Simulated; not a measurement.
**Quasiparticle gap of Te (P3_121)**

Aim: the quasiparticle gap of Te (P3_121), starting from PBE.

Calculated with an electronic-structure code; PBE, then G0W0 on it, plane waves, PAW.

### Step 1. The structure

The structure is trigonal, space group P3_121 (No. 152). Conventional cell: a = 4.457 Å, b = 4.457 Å, c = 5.929 Å, α = 90.00°, β = 90.00°, γ = 120.00°. Nearest to Te lie 2 Te at 2.84 Å.

The cell and positions come from the Crystallography Open Database and are kept as given unless a step says otherwise. Spin-orbit coupling is left out unless a step names it.

### Step 2. The PBE band structure

Levels along a band path and on the mesh show where this functional puts the band edges.

This step: DFT, PBE, plane waves, PAW; PAW set soft_1.

Input file input.yaml:

```yaml
crystal:
  lattice:
    - [4.4572, 0.0, 0.0]
    - [-2.2286, 3.8600484297, 0.0]
    - [0.0, 0.0, 5.929]
  atoms:
    - { symbol: Te, position: [0.2633, 0.0, 0.3333333333] }
    - { symbol: Te, position: [0.0, 0.2633, 0.6666666667] }
    - { symbol: Te, position: [0.7367, 0.7367, 0.0] }
kpoints:
  mp_grid: { grid: [6, 6, 4] }
  band_path:
    path:
      - [[0.0, 0.0, 0.0], [0.5, 0.0, 0.0], [0.33333333, 0.33333333, 0.0], [0.0, 0.0, 0.0], [0.0, 0.0, 0.5], [0.5, 0.0, 0.5], [0.33333333, 0.33333333, 0.5], [0.0, 0.0, 0.5]]
      - [[0.5, 0.0, 0.5], [0.5, 0.0, 0.0]]
      - [[0.33333333, 0.33333333, 0.5], [0.33333333, 0.33333333, 0.0]]
    npoints: 10
hamiltonian:
  xc: pbe
  pseudopotentials: { kind: paw, paw: { folder: soft_1 } }
scf:
  occupations: { method: fermi_dirac, width: 0.02 }
  n_extra_bands: 5
output:
  eigenvalues: true
  forces: true
  stress: true
  write_density: true
  write_potential: true
  elf: true
  volumetric_format: npy
```

Started as:

```bash
$ dft run input.yaml --threads 3 --pin off --max-ram 92160MiB --backend cuda --events-out ev --progress --plain --runs-dir out --devices 1 --max-vram 13GiB
```

Numbers of over 12 decimals in the logs are rounded to 6 here.

The program printed:

```text
scf.n_extra_bands = 5 over 24 filled bands (N_el = 48.0): the run solves 29 bands
GPUs: using 1 of 1 available (devices: 1).
Engine: dft, x86_64-unknown-linux-gnu
Pseudopotentials: kind: paw
Pseudopotential: Te, paw, valence charge 16, recommended cutoff 420 eV (normal), soft_1/Te.paw
Functional definition: PBE
  parameter kappa = 0.804
  parameter beta = 0.066725
  exchange = pbe_x(kappa = kappa, mu = beta*pi^2/3)
  correlation = pbe_c(beta = beta)
device memory: the entry about to start is reckoned to put 1.3 GiB on a device that reports 42.6 GiB free (of which the cap on the GPU budget leaves the run 13.0 GiB)
GPU FFT provider: cuFFT
GPU libraries: cuBLAS 13.8.2, cuFFT 12.4.0, cuSOLVER 12.3.4
Crystal: 3 atoms, lattice volume = 102.008 Å³
Basis set: ecut = 420 eV, 2017 PW (Γ), exchange–correlation on 60×60×80 points (8 copies of the dense FFT grid, shifted against one another)
Bands: 29, of which v1, the nominal top of the filled ones, is band 24 counted from 1 (23 counted from 0)
Symmetry: 6 space group operations
Space group: P3121 (ITA 152), of the structure as read, at distance tolerance 4.7e-5 Å
k-points: 24 of 144 (time reversal used)
Non-local potential: Te, projectors of the file, l = 0: 2, l = 1: 2, l = 2: 2, l = 3: 1
PAW form: soft (Blöchl's): semilocal exchange-correlation on the pseudo side does not see the compensation charge
PAW one-centre angular grid: Te, 590 points (default); XC on 64 Gauss nodes
Initial density: superposition of atomic densities (chi_scale 0.1, normalization cell)
Initial wavefunctions: pseudopotential atomic-orbital guess
GPU buffer pool allocated for 36000 grid points (all kernels)
GPU transforms: local potential and band sums: pruned to the plane-wave sphere, on 30×30×40
Functional: x = pbe(κ = 0.804, μ = 0.219515), c = pbe(β = 0.066725)
SCF iter   1: F=—  HF=-20940.144106 eV  |F-HF|=—  |Δ(HF+E_count)|=         —  Δρ=1.60e-2  dr2=1.91e-1  ethr=3.10e-3  ⟨swp⟩=9.9  Hψ=3749  notcnv=0
preconditioner: auto → Resta (q_TF=auto, 2.406 Å⁻¹)  ε∞=4.2  [insulator: Δε(μ)=0.240 eV  Ē_g=8.689 eV  σ=0.020 eV  W_gap=0.99  n_scr=22 (ndim 8)  ℏωp=15.6 eV  f_vac=0.011  D(μ)=0.01/eV (n_scr^D=0)  ε∞_Penn≈4.2]
SCF iter   2: F=—  HF=-20940.130301 eV  |F-HF|=—  |Δ(HF+E_count)|=   1.38e-2  Δρ=9.33e-3  dr2=6.39e-2  ethr=3.98e-4  ⟨swp⟩=2.1  Hψ=1010  notcnv=0
SCF iter   3: F=—  HF=-20940.128500 eV  |F-HF|=—  |Δ(HF+E_count)|=   1.80e-3  Δρ=8.90e-4  dr2=7.06e-4  ethr=1.33e-4  ⟨swp⟩=3.8  Hψ=1118  notcnv=0
SCF iter   4: F=—  HF=-20940.128961 eV  |F-HF|=—  |Δ(HF+E_count)|=   4.61e-4  Δρ=3.07e-4  dr2=9.05e-5  ethr=1.47e-6  ⟨swp⟩=2.0  Hψ=1312  notcnv=0
SCF iter   5: F=—  HF=-20940.129058 eV  |F-HF|=—  |Δ(HF+E_count)|=   9.67e-5  Δρ=1.03e-4  dr2=1.55e-5  ethr=1.89e-7  ⟨swp⟩=3.0  Hψ=1272  notcnv=0
SCF iter   6: F=—  HF=-20940.129078 eV  |F-HF|=—  |Δ(HF+E_count)|=   2.00e-5  Δρ=2.65e-5  dr2=9.75e-7  ethr=3.23e-8  ⟨swp⟩=2.0  Hψ=912  notcnv=0
SCF iter   7: F=-20940.129080 eV  HF=-20940.129079 eV  |F-HF|=4.62e-8  |Δ(HF+E_count)|=   1.90e-6  Δρ=4.27e-6  dr2=1.89e-8  ethr=2.08e-10  ⟨swp⟩=14.0  Hψ=6109  notcnv=0
SCF 1 converged in 7 iterations: F = -20940.129080 eV  dr2 = 1.89e-8
  greatest PAW one-centre occupation: 0.998 electrons in one spin orbital (limit 2), on the Te atom at site 0 (counted from 0), in its partial waves of l = 2
device memory: the entry about to start is reckoned to put 1.4 GiB on a device that reports 38.2 GiB free (of which the cap on the GPU budget leaves the run 13.0 GiB)
NSCF: frozen V_eff on 93 k-points
SCF converged after 7 iterations
Free energy (F): -20940.129080 eV
Harris-Foulkes:  -20940.129079 eV  (|F-HF|=4.62e-8)
Internal energy: -20940.128990 eV  (E = F + TS)
E sigma→0 (E₀):  -20940.129035 eV
Entropy (-TS):   -0.000089 eV (-0.030 meV/atom)
Fermi energy:    8.807085 eV
--- Per-component energies (eV) ---
  E_band       = -799.958146
  E_kinetic    = 515.318869
  E_local      = -4948.564134  (includes V_loc(G=0)·N_el)
  E_nonlocal   = 194.338500
  E_hartree    = 2461.286232
  E_xc         = -367.797014
  E_vxc        = -305.961557  (∫ρ·V_xc dr)
  E_paw        = -14007.811881  (= ΣΔE_a)
  E_vpaw       = -1177.661618  (= ΣTr[D̂ρ^β])
  E_aug_tail   = 0.000270  (compensation charges beyond the density's cutoff)
  E_ewald      = -4786.899832
  E_smearing   = -0.000089  (= −TS)
  E_closure    = -0.000000  (closes the sum)
  Σ components = -20940.129080   (vs F -20940.129080, Δ=0.00e0)
--- Forces (eV/Å), atoms counted from 1 ---
  atom   1  Te     0.30233508    -0.00000000     0.00000000
  atom   2  Te    -0.15116754     0.26182986    -0.00000000
  atom   3  Te    -0.15116754    -0.26182986     0.00000000
  max |Σ_I F_I| component: 0.00e0 eV/Å
--- Stress (GPa, compression-positive) ---
        1.851707       0.000000      -0.000000
        0.000000       1.851707       0.000000
       -0.000000       0.000000       2.353534
  P = ⅓ Tr σ = 2.0190 GPa (20.190 kbar)
--- Band table (eV; the first three rows and the last of 24) ---
  k-point 0: bands = [... 20 lower, 5.9211, 7.0688, 7.0688, 7.9716, 9.7612, 9.7612, 10.3873, 13.6996, ... 1 higher]
  k-point 1: bands = [... 20 lower, 6.2088, 7.2364, 7.2505, 7.9091, 9.4598, 9.4819, 9.8883, 13.1591, ... 1 higher]
  k-point 2: bands = [... 20 lower, 6.0575, 7.3822, 7.6657, 7.6657, 9.2640, 9.3229, 9.3229, 12.7729, ... 1 higher]
  k-point 23: bands = [... 20 lower, 3.7410, 7.6745, 8.7085, 8.7085, 8.8917, 10.1695, 10.1695, 14.6186, ... 1 higher]
```

The job ended after 12 s (1 × NVIDIA H100 80GB HBM3 (shared by 6 runs) with 3 threads of AMD EPYC 7R13 (Zen 3), shared host; peak memory 0.92 GiB).

Reading the cycles: dr2 is the Hartree energy of the density residual (eV), the measure of convergence; HF is the Harris–Foulkes estimate of the energy, which meets the free energy F at convergence.

This step gave:

```
pressure             : 2.019 GPa
filled bands         : 24
gap                  : 0.1653 eV
valence top at       : k = (0.333, 0.333, 0.450)
conduction bottom at : H
least direct gap     : 0.1832 eV
```

Over mesh and path the gap is 0.165 eV, from k = (0.333, 0.333, 0.450) to k = (0.333, 0.333, 0.500). The least direct gap found is 0.183 eV, at k = (0.333, 0.333, 0.500).

The electronic bands at the labelled points (eV, zero at the top of the highest nominally filled band):

```
    point  band 21  band 22  band 23  band 24  band 25  band 26  band 27  band 28
        Γ    -2.81    -1.66    -1.66    -0.75     1.03     1.03     1.66     4.97
  halfway    -3.37    -1.57    -1.04    -0.82     0.92     1.14     1.98     3.87
        M    -3.54    -3.48    -1.12    -0.85     0.93     1.03     3.04     3.76
  halfway    -3.39    -3.34    -1.94    -1.86     1.79     2.16     3.56     3.82
        K    -3.06    -3.06    -2.89    -2.63     2.88     2.88     3.22     4.86
  halfway    -3.03    -1.84    -1.38    -1.37     1.57     1.58     1.96     4.28
        Γ    -2.81    -1.66    -1.66    -0.75     1.03     1.03     1.66     4.97
  halfway    -2.52    -1.49    -1.48    -0.82     0.73     0.76     1.16     4.43
        A    -2.67    -1.34    -1.06    -1.06     0.54     0.60     0.60     4.05
  halfway    -3.15    -2.02    -1.87    -1.32     1.29     1.88     2.21     4.51
        L    -3.66    -2.40    -2.06    -0.23     0.78     1.94     2.57     4.57
  halfway    -4.39    -1.46    -1.31    -0.12     0.74     1.62     2.10     4.92
        H    -4.99    -1.05    -0.02    -0.02     0.17     1.44     1.44     5.89
  halfway    -3.71    -1.94    -1.65    -0.78     0.84     2.12     2.29     4.64
        A    -2.67    -1.34    -1.06    -1.06     0.54     0.60     0.60     4.05
jump to L    -3.66    -2.40    -2.06    -0.23     0.78     1.94     2.57     4.57
  halfway    -3.57    -2.09    -1.73    -1.41     1.20     1.95     2.67     3.81
        M    -3.54    -3.48    -1.12    -0.85     0.93     1.03     3.04     3.76
jump to H    -4.99    -1.05    -0.02    -0.02     0.17     1.44     1.44     5.89
  halfway    -4.15    -2.56    -1.52    -1.07     1.77     2.42     2.50     5.33
        K    -3.06    -3.06    -2.89    -2.63     2.88     2.88     3.22     4.86
```

Electrostatic potential energy in the ac plane at fractional y = 0.000, with atoms of Te within 0.2 Å of it. With pseudopotentials it is smooth inside the atoms' cores, unlike the true potential.

Ten even steps from '0' (-24 eV) to '9' (13 eV), each cell a mean:
```
78999999987656
89999999998767
89999999998878
89999999998777
78999999987666
78999999987545
78999999987656
88888899998777
87655689999888
75100158999998
61166127999998
50499506899998
60288216899998
73011047999998
87422478999988
88877899998877
78999999998666
78999999987545
```
Columns run along a (4.5 Å; values clipped at the 3rd and 97th percentile), rows up along c (5.9 Å). Atoms in or near the plane, at fractional coordinates: Te at (0.26, 0.33).

ELF in the ac plane at fractional y = 0.000, with atoms of Te within 0.2 Å of it. It is the smooth field of the valence electrons, not physical close to the nuclei.

Ten even steps from '_' (0.01) to '@' (0.68), each cell a mean:
```
**++--..______::**%%%%##****
##++--..______..==**##%%%%##
##++--..______..::++##%%@@%%
##++--..______..--++##%%%%%%
##++--..______::++##%%######
**++==..______::##@@@@##****
****++----::..::**@@@@%%****
######****++--::==%%@@@@####
%%%%########**==--++%%%%%%##
####++==++**%%##--::--++++**
**++--....--##%%++....::--++
**==..____::**%%**::____::++
**++::____::**%%**..__..--++
##**==----++####==::::--==**
%%%%******####++----**######
%%%%######**++----##@@@@%%##
##**++====--::::++@@@@%%##**
****==::..____::##@@@@##****
```
Columns run along a (4.5 Å), rows up along c (5.9 Å). Atoms in or near the plane, at fractional coordinates: Te at (0.26, 0.33).

[end of part 1 of 3]

[Paths, hosts, dates, memory and timing lines, banners, echoed tables and standing remarks are left out of the program output.]

[Logs are printed without paths, hosts, clocks, repeated set-up lines and the standing remarks that a program may print on its own settings, such as how far it seeks lower states.]

[Runs of the session that timed out or met a known fault of the program may be left out.]

[Cells called generated may have been cut or substituted from an entry of the Crystallography Open Database or the Materials Project.]

[Hosts, paths, dates, database ids (printed as entryN), source tags and the programs' standing remarks are cut or masked in the printed files.]

[Where an RPA ε∞ is given, it is that of the G0W0 mesh and is not shown converged in it. Names of k-points follow the symmetry that the program found, which can be lower than the space group named. Band edges on a path are those of the sampled points; other points can move an edge, and change direct to indirect where valleys lie close.]

[Hybrid gaps are those of their k-mesh and are not shown converged in it.]
